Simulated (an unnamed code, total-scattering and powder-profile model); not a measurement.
# What does this PDF say?

The sample is crystalline AgRuS2. G(r) = 4πr[ρ(r) − ρ₀] is calculated in real space: each pair gives a Gaussian of variance (Ui + Uj)(1 − δ₂/r² + Qbroad²r²) and weight bi bj/⟨b⟩², damped by exp(−(Qdamp r)²/2) and cut at Qmax. Settings: X-ray weights (bi = Z), Uiso Ag 0.0033, Ru 0.0035, S 0.004 Å², Qmax 27 Å⁻¹, Qdamp 0.06 Å⁻¹, Qbroad 0.01 Å⁻¹, δ₂ 1 Å², r up to 20.0 Å.

r in Å, G in Å⁻²: 0.90 -0.5, 1.00 -0.8, 1.10 -0.6, 1.20 -0.9, 1.30 -0.8, 1.40 -0.9, 1.50 -1.0, 1.60 -1.0, 1.70 -1.2, 1.80 -1.1, 1.90 -1.4, 2.00 -1.2, 2.10 -1.3, 2.20 0.0, 2.30 1.8, 2.40 0.4, 2.50 1.1, 2.60 0.8, 2.70 -1.3, 2.80 -1.7, 2.90 -1.4, 3.00 1.2, 3.10 1.5, 3.20 -1.0, 3.30 -2.1, 3.40 -0.8, 3.50 1.1, 3.60 -0.4, 3.70 -1.1, 3.80 0.8, 3.90 0.3, 4.00 -2.0, 4.10 0.7, 4.20 7.6, 4.30 7.3, 4.40 0.8, 4.50 -1.5, 4.60 1.2, 4.70 1.5, 4.80 -1.8, 4.90 -2.6, 5.00 -1.6, 5.10 -1.7, 5.20 -1.8, 5.30 -1.8, 5.40 -2.0, 5.50 -1.8, 5.60 -2.8, 5.70 -3.2, 5.80 -2.4, 5.90 -1.8, 6.00 3.2, 6.10 6.1, 6.20 3.4, 6.30 1.0, 6.40 0.9, 6.50 4.7, 6.60 3.5, 6.70 -1.8, 6.80 -2.8, 6.90 -2.2, 7.00 0.8, 7.10 1.0, 7.20 -3.2, 7.30 -3.9, 7.40 -3.0, 7.50 -1.6, 7.60 2.3, 7.70 4.9, 7.80 4.6, 7.90 2.2, 8.00 -2.3, 8.10 -3.3, 8.20 -1.4, 8.30 -1.3, 8.40 0.9, 8.50 3.0, 8.60 3.7, 8.70 2.3, 8.80 -1.8, 8.90 -3.9, 9.00 -4.5, 9.10 -3.4, 9.20 -0.3, 9.30 1.5, 9.40 0.6, 9.50 -0.5, 9.60 -0.8, 9.70 -1.0, 9.80 2.6, 9.90 6.8, 10.00 4.3, 10.10 -1.7, 10.20 -4.4, 10.30 -2.9, 10.40 0.8, 10.50 3.1, 10.60 0.8, 10.70 0.3, 10.80 3.1, 10.90 2.1, 11.00 -2.3, 11.10 -5.0, 11.20 -5.6, 11.30 -4.6, 11.40 -1.5, 11.50 1.4, 11.60 4.5, 11.70 4.4, 11.80 0.3

**Question.** Assign the peaks at low r and give the coordination.

| maximum (Å) | G (Å⁻²) | heaviest pairs near it |
| --- | --- | --- |
| 2.30 | 1.8 | Ru–S 2.302 Å, 4 per Ru on average |
| 2.55 | 1.5 | Ag–S 2.550 Å, 4 per Ag on average |
| 3.06 | 2.0 | Ag–Ag 3.064 Å, 2 per Ag on average; Ru–Ru 3.064 Å, 2 per Ru on average; S–S 3.064 Å, 2 per S on average |
| 3.51 | 1.1 | Ag–Ag 3.511 Å, 2 per Ag on average; Ru–Ru 3.511 Å, 2 per Ru on average; S–S 3.511 Å, 2 per S on average |
| 3.84 | 1.0 | Ru–S 3.833 Å, 8 per Ru on average |
| 4.25 | 8.8 | Ag–Ru 4.227 Å, 8 per Ag on average; Ag–S 4.339 Å, 8 per Ag on average |

Weights bi bj/⟨b⟩² an atom pair: Ag–Ag 2.34, Ag–Ru 2.19, Ag–S 0.80, Ru–Ru 2.05, Ru–S 0.74, S–S 0.27.

Further pairs under 3.3 Å, not among the heaviest above: S–S 2.979 Å, 1 per S.

Some elements scatter nearly alike (Ag and Ru), so their split among the neighbours comes from the model, not from G(r).

Below the shortest distance G follows −4πρ₀r with ρ₀ = 0.0527 Å⁻³, a slope of -0.662 Å⁻³. The cut at Qmax adds ripples of period 2π/Qmax = 0.23 Å.

The structure:

Space group Pmmm (no. 47), a = 3.0644 Å, b = 3.5106 Å, c = 7.0547 Å.

```
site  atom    x    y       z
  1h    Ag  1/2  1/2     1/2
  1a    Ru    0    0       0
  2r     S    0  1/2  0.7889
```

The structure is made up (other elements in a known structure type) and was relaxed with DFT (PBE) in that symmetry; it need not be stable.

The run (unnamed code, cell relaxation, PBE, AgRuS2, 4 atoms, k-mesh 8×7×4, cutoff 420 eV) took 6.2 s on 4 threads of AMD EPYC 9R45 (Zen 5), shared host.

[Logs are printed without paths, hosts, clocks, repeated set-up lines and the standing remarks that a program may print on its own settings, such as how far it seeks lower states.]

[A formula made up here can match a known compound.]
